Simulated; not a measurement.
# (10,0) carbon nanotube bundle (120 atoms): cost and accuracy of settings, part 2 of 3

Aim: see how far forces, energy and pressure of (10,0) carbon nanotube bundle (120 atoms) move when the settings change, and what each change costs. A setting counts as converged where the r.m.s. difference of forces stays under 1 % of the r.m.s. force.

Kohn-Sham DFT, PBE+D3(BJ), PAW (set soft_2), plane waves.

So far. Step 3 (Γ point alone): Forces differ from the reference by 47 meV/Å r.m.s., 34 % of their size, far over a tolerance of 1 %; the energy by +0.68 meV/atom. The setting is coarser than the default on purpose. Step 4 (Functional LDA (no dispersion)): Forces differ from the reference by 96 meV/Å r.m.s., 69 % of their size; the pressure by -6.2 GPa.

## (5) K-mesh 3×3×2

A denser mesh tests the sampling of the Brillouin zone.

This step: Kohn-Sham DFT, PBE+D3(BJ), PAW (set soft_2), plane waves.

Contents of input.yaml:

```yaml
crystal:
  lattice:
    - [11.13042, 0.0, 0.0]
    - [-5.56521, 9.63923, 0.0]
    - [0.0, 0.0, 12.54398]
  atoms:
    [... the 120 atom lines of step 2 ...]
kpoints:
  mp_grid: { grid: [3, 3, 2] }
hamiltonian:
  xc: pbe
  dispersion: d3bj
scf:
  occupations: { method: fermi_dirac, width: 0.05 }
output:
  forces: true
  stress: true
  populations: true
  dos:
    method: { smearing: { sigma: 0.1 } }
    de: 0.1
    projected: { site_lists: { C: [C] } }
  eigenvalues: true
```

Launch:

```console
> dft run input.yaml --threads 4 --pin off --max-ram 15872MiB --backend cpu --events-out ev --progress --plain --runs-dir out
```

Numbers of over 12 decimals in the logs are rounded to 6 here.

Log:

```text
[...]
Crystal: 120 atoms, lattice volume = 1345.827 Å³
Basis set: ecut = 420 eV, 26267 PW (Γ), exchange–correlation on 150×150×180 points (8 copies of the dense FFT grid, shifted against one another)
Bands: 360, of which v1, the nominal top of the filled ones, is band 240 counted from 1 (239 counted from 0)
Symmetry: 24 space group operations
[...]
k-points: 8 of 18
[...]
SCF iter   1: F=—  HF=-30109.245435 eV  |F-HF|=—  |Δ(HF+E_count)|=         —  Δρ=4.46e-3  dr2=2.31e-1  ethr=1.77e-3  ⟨swp⟩=9.2  Hψ=14783  notcnv=0  defer=576
[...]
SCF iter   7: F=—  HF=-30109.332283 eV  |F-HF|=—  |Δ(HF+E_count)|=   1.07e-6  Δρ=4.32e-6  dr2=5.49e-7  ethr=1.81e-9  ⟨swp⟩=2.0  Hψ=3140  notcnv=0  defer=757
SCF iter   8: F=-30109.332283 eV  HF=-30109.332283 eV  |F-HF|=2.87e-10  |Δ(HF+E_count)|=   1.13e-7  Δρ=8.35e-7  dr2=1.59e-8  ethr=2.08e-11  ⟨swp⟩=22.2  Hψ=23202  notcnv=0
SCF 1 converged in 8 iterations: F = -30109.332283 eV  dr2 = 1.59e-8
[...]
SCF converged after 8 iterations
Free energy (F): -30109.332283 eV
[...]
Internal energy: -30109.326638 eV  (E = F + TS)
E sigma→0 (E₀):  -30109.329460 eV
Entropy (-TS):   -0.005646 eV (-0.047 meV/atom)
Fermi energy:    4.788063 eV
[...]
Σ components = -30109.332283   (vs F -30109.332283, Δ=0.00e0)
--- Forces (eV/Å), atoms counted from 1 ---
  atom   1  C      0.24240329     0.00000000     0.23742521
  atom   2  C      0.23267606     0.07628768    -0.24522001
  atom   3  C      0.20263931     0.14366339     0.24667712
  atom   4  C      0.15968644     0.19765199    -0.24333059
[...]
atom 120  C      0.24240329     0.00000000    -0.23742521
  max |Σ_I F_I| component: 1.33e-15 eV/Å
--- Stress (GPa, compression-positive) ---
        6.582120      -0.000000       0.000000
        0.000000       6.696311       0.000000
        0.000000      -0.000000      20.409357
  P = ⅓ Tr σ = 11.2293 GPa (112.293 kbar)
--- Band table (eV; the first three rows and the last of 8) ---
[...]
--- Löwdin populations: 120 sites ---
  site symbol       q [e]
     0      C      3.9607
     1      C      3.9596
     2      C      3.9592
[...]
119      C      3.9607
  spilling = 0.010041 (of n_electrons = 480.000000)
```

The job ended after 2.7 min (4 threads of Arm Neoverse V2, shared host; peak memory 9.8 GiB; 11 min of CPU time).

Forces differ from the reference by 191 meV/Å r.m.s., 137 % of their size, far over a tolerance of 1 %; the energy by -16 meV/atom and the pressure by -0.25 GPa. It took 2.7 min and 8 cycles; the reference's time can't be set against it, since the two runs asked for unlike analyses. This is the tighter run, so the reference isn't converged in this setting (nor is this run shown to be).

## (6) Norm-conserving potentials (1116 eV)

The potentials are swapped, which tests an error that a higher cutoff doesn't remove. Both sets freeze the same number of core electrons. Besides, the cutoff goes from 420 to 1116 eV.

This step: Kohn-Sham DFT, PBE+D3(BJ), norm-conserving pseudopotentials, plane waves.

input.yaml, the sections that differ from step 5:

```yaml
kpoints:
  mp_grid: { grid: [2, 2, 1] }
hamiltonian:
  xc: pbe
  dispersion: d3bj
  pseudopotentials: { kind: nc }
output:
  forces: true
  stress: true
  populations: true
  dos:
    method: { smearing: { sigma: 0.08 } }
    de: 0.1
    projected: { site_lists: { C: [C] } }
  eigenvalues: true
# crystal, scf: as in step 5
```

Log:

```text
[...]
Crystal: 120 atoms, lattice volume = 1345.827 Å³
Basis set: ecut = 1115.666836 eV, 113979 PW (Γ), exchange–correlation on 250×250×288 points (8 copies of the dense FFT grid, shifted against one another)
Bands: 360, of which v1, the nominal top of the filled ones, is band 240 counted from 1 (239 counted from 0)
Symmetry: 24 space group operations
[...]
k-points: 3 of 4
[...]
SCF iter   1: F=—  HF=-19762.085648 eV  |F-HF|=—  |Δ(HF+E_count)|=         —  Δρ=1.24e-1  dr2=1.87e2  ethr=3.10e-3  ⟨swp⟩=6.0  Hψ=5683  notcnv=0  defer=252
[...]
SCF iter  10: F=—  HF=-19679.846050 eV  |F-HF|=—  |Δ(HF+E_count)|=   7.66e-6  Δρ=3.92e-6  dr2=3.52e-7  ethr=2.33e-9  ⟨swp⟩=3.0  Hψ=1584  notcnv=0  defer=311
SCF iter  11: F=-19679.846050 eV  HF=-19679.846050 eV  |F-HF|=3.03e-8  |Δ(HF+E_count)|=   6.07e-8  Δρ=1.04e-6  dr2=2.61e-8  ethr=2.08e-11  ⟨swp⟩=28.7  Hψ=12500  notcnv=0
SCF 1 converged in 11 iterations: F = -19679.846050 eV  dr2 = 2.61e-8
SCF converged after 11 iterations
Free energy (F): -19679.846050 eV
[...]
Internal energy: -19679.820807 eV  (E = F + TS)
E sigma→0 (E₀):  -19679.833429 eV
Entropy (-TS):   -0.025243 eV (-0.210 meV/atom)
Fermi energy:    4.798882 eV
[...]
Σ components = -19679.846050   (vs F -19679.846050, Δ=0.00e0)
--- Forces (eV/Å), atoms counted from 1 ---
  atom   1  C      0.22472886     0.00000000    -0.07973236
  atom   2  C      0.20489069     0.07638677     0.08083746
  atom   3  C      0.17925949     0.12544357    -0.09075435
  atom   4  C      0.14678349     0.17405927     0.08287632
[...]
atom 120  C      0.22472886    -0.00000000     0.07973236
  max |Σ_I F_I| component: 1.25e-16 eV/Å
--- Stress (GPa, compression-positive) ---
        5.800043       0.000000       0.000000
        0.000000       5.912495       0.000000
        0.000000       0.000000      22.541222
  P = ⅓ Tr σ = 11.4179 GPa (114.179 kbar)
--- Band table (eV) ---
[...]
--- Löwdin populations: 120 sites ---
  site symbol       q [e]
     0      C      3.9594
     1      C      3.9585
     2      C      3.9579
[...]
119      C      3.9594
  spilling = 0.010342 (of n_electrons = 480.000000)
```

Run time: 4.2 min. Hardware: 4 threads; peak memory 9.6 GiB; 16 min of CPU time.

The program notes that it cut back its work space to fit the memory limit.

Forces differ from the reference by 0.91 meV/Å r.m.s., 0.65 % of their size; the pressure by -0.057 GPa. It took 4.2 min and 11 cycles; the reference's time can't be set against it, since the two runs asked for unlike analyses.

## (7) Support functions high

With localised support functions most steps grow linearly with size, though the diagonalisation grows faster unless the density matrix is cut; this run measures error and cost at this size. The level high gives here a grid of 72×72×72 points and a radius of 4.14 Å.

This step: Kohn-Sham DFT, PBE+D3(BJ), PAW (set soft_2), localised support functions (high).

input.yaml, the sections that differ from step 6:

```yaml
hamiltonian:
  xc: pbe
  dispersion: d3bj
scf:
  occupations: { method: fermi_dirac, width: 0.05 }
  eigensolver: { kind: { support_functions: { accuracy: high } } }
  max_iter: 150
output:
  forces: true
  stress: true
  eigenvalues: true
# crystal, kpoints: as in step 6
```

Log:

```text
Warning: scf.eigensolver.kind.support_functions: disabling space-group detection — the functions' gradient is summed over unrotated k-points, so no spatial operation reduces the k-mesh or symmetrises the density; time reversal is kept, so that k and −k are solved as one point where they differ and the mesh holds both, and exact exchange and, on two spinor components, a DFT+U term hold to it where the run has them: [...]
settings of this run that can trade accuracy for cost: scf.eigensolver.kind.support_functions [...]
[...]
Crystal: 120 atoms, lattice volume = 1345.827 Å³
Basis set: ecut = 420 eV, 26267 PW (Γ), exchange–correlation on 180×180×180 points (8 copies of the dense FFT grid, shifted against one another)
Bands: 288, of which v1, the nominal top of the filled ones, is band 240 counted from 1 (239 counted from 0)
Symmetry: 1 space group operations
k-points: 4
[...]
Eigensolver: Support functions (high, 72×72×72 points, laid for a spacing of at most 0.176269 Å, radius 4.144211 Å, 8 sites without an atom, 1 species' potentials softened for the grid, 1 wholly corrected for its errors in the mean over positions, 1 with the egg-box correction, energy correction by stochastic trace)
[...]
SCF iter   1: F=—  HF=-30140.045543 eV  |F-HF|=—  |Δ(HF+E_count)|=         —  Δρ=9.80e-2  dr2=1.29e2  ethr=1.00e-1
[...]
SCF iter  15: F=—  HF=-30107.880692 eV  |F-HF|=—  |Δ(HF+E_count)|=   1.45e-4  Δρ=9.22e-7  dr2=2.72e-8  ethr=2.35e-11  κ⁻¹=3.0e-6(r=7)
SCF iter  16: F=-30107.880816 eV  HF=-30107.880816 eV  |F-HF|=3.99e-9  |Δ(HF+E_count)|=   1.25e-4  Δρ=3.57e-7  dr2=4.51e-9  ethr=5.67e-12
SCF 1 converged in 16 iterations: F = -30107.883127 eV  dr2 = 4.51e-9
[...]
SCF converged after 16 iterations
Stability not checked: this state was not tested for a lower state beside it, because the mixer in use, unlike msr1, does not test its closes by its own steps (another_mixer; see scf.mixing.algorithm and scf.lower_state_search)
Free energy (F): -30107.883127 eV
[...]
Internal energy: -30107.857878 eV  (E = F + TS)
E sigma→0 (E₀):  -30107.870503 eV
Entropy (-TS):   -0.025249 eV (-0.210 meV/atom)
Fermi energy:    4.778556 eV
[...]
Σ components = -30107.883127   (vs F -30107.883127, Δ=0.00e0)
--- Forces (eV/Å), atoms counted from 1 ---
  atom   1  C      0.22565968    -0.00048731    -0.08326819
  atom   2  C      0.20544038     0.07716592     0.08057739
  atom   3  C      0.18098352     0.12565347    -0.09105548
  atom   4  C      0.14516967     0.17599313     0.08403456
[...]
atom 120  C      0.22559098    -0.00045033     0.07939194
  max |Σ_I F_I| component: 1.10e-2 eV/Å
--- Stress (GPa, compression-positive) ---
        5.836967       0.001797       0.000005
        0.001797       5.950373       0.000005
        0.000005       0.000005      22.579921
  P = ⅓ Tr σ = 11.4558 GPa (114.558 kbar)
--- Band table (eV) ---
[...]
```

It took 7.8 min on 4 threads; peak memory 6 GiB; 31 min of CPU time.

The program notes that the band table was not solved further than the SCF left it and it switched symmetry off.

Keys that differ from the reference: support_functions.accuracy = "high" and scf.max_iter = 150.

Forces differ from the reference by 1.4 meV/Å r.m.s., 0.99 % of their size, within a tolerance of 1 %; the energy by -3.7 meV/atom. It took 7.8 min and 16 cycles; the reference's time can't be set against it, since the two runs asked for unlike analyses.

## (8) Cutoff 600 eV

A higher cutoff tests whether the basis of the reference is converged. It goes from 420 to 600 eV.

This step: Kohn-Sham DFT, PBE+D3(BJ), PAW (set soft_2), plane waves.

input.yaml, the sections that differ from step 7:

```yaml
scf:
  occupations: { method: fermi_dirac, width: 0.05 }
output:
  forces: true
  stress: true
  populations: true
  dos:
    method: { smearing: { sigma: 0.08 } }
    de: 0.1
    projected: { site_lists: { C: [C] } }
  eigenvalues: true
basis:
  ecutwfc: "600 eV"
# crystal, kpoints, hamiltonian: as in step 7
```

Log:

```text
[...]
Crystal: 120 atoms, lattice volume = 1345.827 Å³
Basis set: ecut = 600 eV, 44907 PW (Γ), exchange–correlation on 180×180×216 points (8 copies of the dense FFT grid, shifted against one another)
Bands: 360, of which v1, the nominal top of the filled ones, is band 240 counted from 1 (239 counted from 0)
Symmetry: 24 space group operations
[...]
k-points: 3 of 4
[...]
SCF iter   1: F=—  HF=-30107.729224 eV  |F-HF|=—  |Δ(HF+E_count)|=         —  Δρ=4.79e-3  dr2=2.57e-1  ethr=1.77e-3  ⟨swp⟩=7.0  Hψ=4871  notcnv=0  defer=239
[...]
SCF iter   7: F=—  HF=-30107.814285 eV  |F-HF|=—  |Δ(HF+E_count)|=   2.09e-7  Δρ=2.52e-6  dr2=1.31e-7  ethr=2.08e-11  ⟨swp⟩=23.7  Hψ=9447  notcnv=0
SCF iter   8: F=-30107.814285 eV  HF=-30107.814285 eV  |F-HF|=2.19e-9  |Δ(HF+E_count)|=   1.01e-8  Δρ=5.41e-7  dr2=3.71e-9  ethr=2.08e-11  ⟨swp⟩=5.0  Hψ=3647  notcnv=0
SCF 1 converged in 8 iterations: F = -30107.814285 eV  dr2 = 3.71e-9
[...]
SCF converged after 8 iterations
Free energy (F): -30107.814285 eV
[...]
Internal energy: -30107.789023 eV  (E = F + TS)
E sigma→0 (E₀):  -30107.801654 eV
Entropy (-TS):   -0.025262 eV (-0.211 meV/atom)
Fermi energy:    4.778660 eV
[...]
Σ components = -30107.814285   (vs F -30107.814285, Δ=0.00e0)
--- Forces (eV/Å), atoms counted from 1 ---
  atom   1  C      0.22598925     0.00000000    -0.07982036
  atom   2  C      0.20626527     0.07695870     0.08091090
  atom   3  C      0.18061472     0.12631643    -0.09081020
  atom   4  C      0.14762006     0.17508750     0.08287758
[...]
atom 120  C      0.22598925    -0.00000000     0.07982036
  max |Σ_I F_I| component: 8.33e-16 eV/Å
--- Stress (GPa, compression-positive) ---
        5.848715       0.000000       0.000000
       -0.000000       5.961792       0.000000
        0.000000      -0.000000      22.600030
  P = ⅓ Tr σ = 11.4702 GPa (114.702 kbar)
--- Band table (eV) ---
[...]
--- Löwdin populations: 120 sites ---
  site symbol       q [e]
     0      C      3.9607
     1      C      3.9597
     2      C      3.9592
[...]
119      C      3.9607
  spilling = 0.010027 (of n_electrons = 480.000000)
```

The job ended after 1.8 min (4 threads; peak memory 11 GiB; 7.2 min of CPU time).

Forces differ from the reference by 0.17 meV/Å r.m.s., 0.13 % of their size, well within a tolerance of 1 %; the energy by -3.1 meV/atom.

## (9) A changed input

The input is spoilt on purpose; the run shows how that looks.

This step: Kohn-Sham DFT, PBE+D3(BJ), PAW (set soft_2), localised support functions (low).

input.yaml, the sections that differ from step 8:

```yaml
scf:
  occupations: { method: fermi_dirac, width: 0.05 }
  eigensolver: { kind: { support_functions: { accuracy: low } } }
  max_iter: 75
  mixing: { beta: 1.0, preconditioner: none, ndim: 1 }
output:
  forces: true
# crystal, kpoints, hamiltonian: as in step 8
# basis: removed
```

Log:

```text
Warning: scf.eigensolver.kind.support_functions: disabling space-group detection — the functions' gradient is summed over unrotated k-points, so no spatial operation reduces the k-mesh or symmetrises the density; time reversal is kept, so that k and −k are solved as one point where they differ and the mesh holds both, and exact exchange and, on two spinor components, a DFT+U term hold to it where the run has them: [...]
settings of this run that can trade accuracy for cost: scf.eigensolver.kind.support_functions; scf.eigensolver.kind.support_functions.accuracy: low [...]
Engine: dft, aarch64-unknown-linux-gnu
Pseudopotentials: kind: paw
Pseudopotential: C, paw, valence charge 4, recommended cutoff 420 eV (normal), C.paw
Functional definition: PBE
  parameter kappa = 0.804
  parameter beta = 0.066725
  exchange = pbe_x(kappa = kappa, mu = beta*pi^2/3)
  correlation = pbe_c(beta = beta)
Crystal: 120 atoms, lattice volume = 1345.827 Å³
Basis set: ecut = 420 eV, 26267 PW (Γ), exchange–correlation on 150×150×180 points (8 copies of the dense FFT grid, shifted against one another)
Bands: 288, of which v1, the nominal top of the filled ones, is band 240 counted from 1 (239 counted from 0)
Symmetry: 1 space group operations
k-points: 4
Non-local potential: C, projectors of the file, l = 0: 2, l = 1: 2, l = 2: 1
PAW form: soft (Blöchl's): semilocal exchange-correlation on the pseudo side does not see the compensation charge
PAW one-centre angular grid: C, 110 points (default); XC on 64 Gauss nodes
Initial density: superposition of atomic densities (chi_scale 0.1, normalization cell)
Initial wavefunctions: pseudopotential atomic-orbital guess
Eigensolver: Support functions (low, 54×54×60 points, laid for a spacing of at most 0.228497 Å, radius 3.462694 Å, 21 sites without an atom, 1 species' potentials softened for the grid, 1 wholly corrected for its errors in the mean over positions, 1 with the egg-box correction, energy correction by stochastic trace)
Functional: x = pbe(κ = 0.804, μ = 0.219515), c = pbe(β = 0.066725)
SCF iter   1: F=—  HF=-30138.058873 eV  |F-HF|=—  |Δ(HF+E_count)|=         —  Δρ=9.74e-2  dr2=1.26e2  ethr=1.00e-1
SCF iter   2: F=—  HF=-30114.677010 eV  |F-HF|=—  |Δ(HF+E_count)|=    2.34e1  Δρ=3.89e-2  dr2=2.91e1  ethr=2.63e-2
SCF iter   3: F=—  HF=-30128.058901 eV  |F-HF|=—  |Δ(HF+E_count)|=    1.34e1  Δρ=3.50e-2  dr2=6.86e1  ethr=6.06e-3
SCF iter   4: F=—  HF=-30190.286953 eV  |F-HF|=—  |Δ(HF+E_count)|=    6.22e1  Δρ=6.65e-2  dr2=2.99e2  ethr=6.06e-3
SCF iter   5: F=—  HF=-30525.610253 eV  |F-HF|=—  |Δ(HF+E_count)|=    3.35e2  Δρ=1.43e-1  dr2=1.72e3  ethr=6.06e-3
SCF iter   6: F=—  HF=-34128.512012 eV  |F-HF|=—  |Δ(HF+E_count)|=    3.60e3  Δρ=3.97e-1  dr2=2.09e4  ethr=6.06e-3
SCF iter   7: F=—  HF=-85394.353963 eV  |F-HF|=—  |Δ(HF+E_count)|=    5.13e4  Δρ=9.37e-1  dr2=1.61e5  ethr=6.06e-3
SCF iter   8: F=—  HF=-215093.923219 eV  |F-HF|=—  |Δ(HF+E_count)|=    1.30e5  Δρ=1.17e0  dr2=2.93e5  ethr=6.06e-3
SCF iter   9: F=—  HF=-251291.560211 eV  |F-HF|=—  |Δ(HF+E_count)|=         —  Δρ=1.43e0  dr2=3.71e5  ethr=6.06e-3
WARN: SCF iteration 9: the Harris–Foulkes energy stands at -2.5129e5 eV, against -30114.6770 eV at iteration 2 (that of least residual so far), and has stood under the runaway watch's bar for 3 iterations running; the SCF is not ended for it (`scf.max_iter` in the input reference has the rule and what to try)
SCF iter  10: F=—  HF=-333062.157039 eV  |F-HF|=—  |Δ(HF+E_count)|=    8.18e4  Δρ=1.66e0  dr2=4.53e5  ethr=6.06e-3
[...]
Mixer restart at iter 40: flushing history
iteration 40: the SCF's residuals had fallen too slowly under its mixing. It goes on by minimising its free energy, and can end on another state than longer mixing would; under `scf.algorithm: density_mixing` no SCF does so, but by `scf.convergence.dm_fallback`
[...]
SCF iter  42: F=—  HF=-61724.875266 eV  |F-HF|=—  |Δ(HF+E_count)|=    2.50e5  Δρ=1.24e0  dr2=8.05e4  ethr=6.00e-5
SCF iter  43: F=—  HF=-30264.776935 eV  |F-HF|=—  |Δ(HF+E_count)|=    3.15e4  Δρ=1.79e-1  dr2=1.44e3  ethr=6.00e-5
SCF iter  44: F=—  HF=-30077.756084 eV  |F-HF|=—  |Δ(HF+E_count)|=    1.87e2  Δρ=1.85e-2  dr2=1.48e1  ethr=6.00e-5
SCF iter  45: F=—  HF=-30107.635432 eV  |F-HF|=—  |Δ(HF+E_count)|=    2.99e1  Δρ=2.79e-2  dr2=4.05e0  ethr=6.00e-5
```

It took 5.7 min on 4 threads; peak memory 4.2 GiB.

Residual by cycle:

cycle, log10 residual and a bar from the least value:
```
        1        2.1 #########
        5        3.2 ################
        9        5.6 #############################
       13        5.7 ##############################
       17        5.7 ##############################
       21        5.6 ##############################
       25        5.5 #############################
       29        5.7 ##############################
       33        5.7 ##############################
       37        5.6 ##############################
       41        5.6 ##############################
       45        0.6
```

The run was cut off at its time limit.

After 45 cycles the residual stands at 4.0.

The change made on purpose: support_functions.accuracy = "low", scf.mixing.beta = 1.0, scf.mixing.ndim = 1 and scf.mixing.preconditioner = "none".

## (10) Cost against change

Each row is set against the plane-wave reference (Kohn-Sham DFT, PBE+D3(BJ), PAW (set soft_2), plane waves; r.m.s. force component 0.139 eV/Å). Energies are set beside the reference only for runs with its functional, potentials and electron count. The program adds a Pulay correction for the finite basis to its stress, so pressure follows the cutoff otherwise than in a code without one. Times are for 4 threads of Arm Neoverse V2, shared host. The reference's time includes the DOS and grids, which some other runs skip.

```
                                 run  Δ force, r.m.s. (meV/Å)  share of r.m.s. force (%)  Δ energy (meV/atom)  Δ pressure (GPa)  cycles     time  host memory (GiB)
                           reference                        -                          -                    -                 -       8     80 s                6.6
                       Γ point alone                     46.8                       33.6                0.678            0.0073       8     18 s                1.6
      functional LDA (no dispersion)                     96.5                       69.3                    -             -6.23       8     70 s                6.4
                        k-mesh 3×3×2                      191                        137                -15.8            -0.245       8  2.7 min                9.8
norm-conserving potentials (1116 eV)                    0.911                      0.654                    -           -0.0566      11  4.2 min                9.6
              support functions high                     1.37                      0.986                -3.72           -0.0187      16  7.8 min                6.0
                       cutoff 600 eV                    0.175                      0.125                -3.14           -0.0043       8  1.8 min                 11
```

[end of part 2 of 3]

[Logs are printed without paths, hosts, clocks, repeated set-up lines and the standing remarks that a program may print on its own settings, such as how far it seeks lower states.]

[Hosts, paths, dates, database ids (printed as entryN), source tags and the programs' standing remarks are cut or masked in the printed files.]
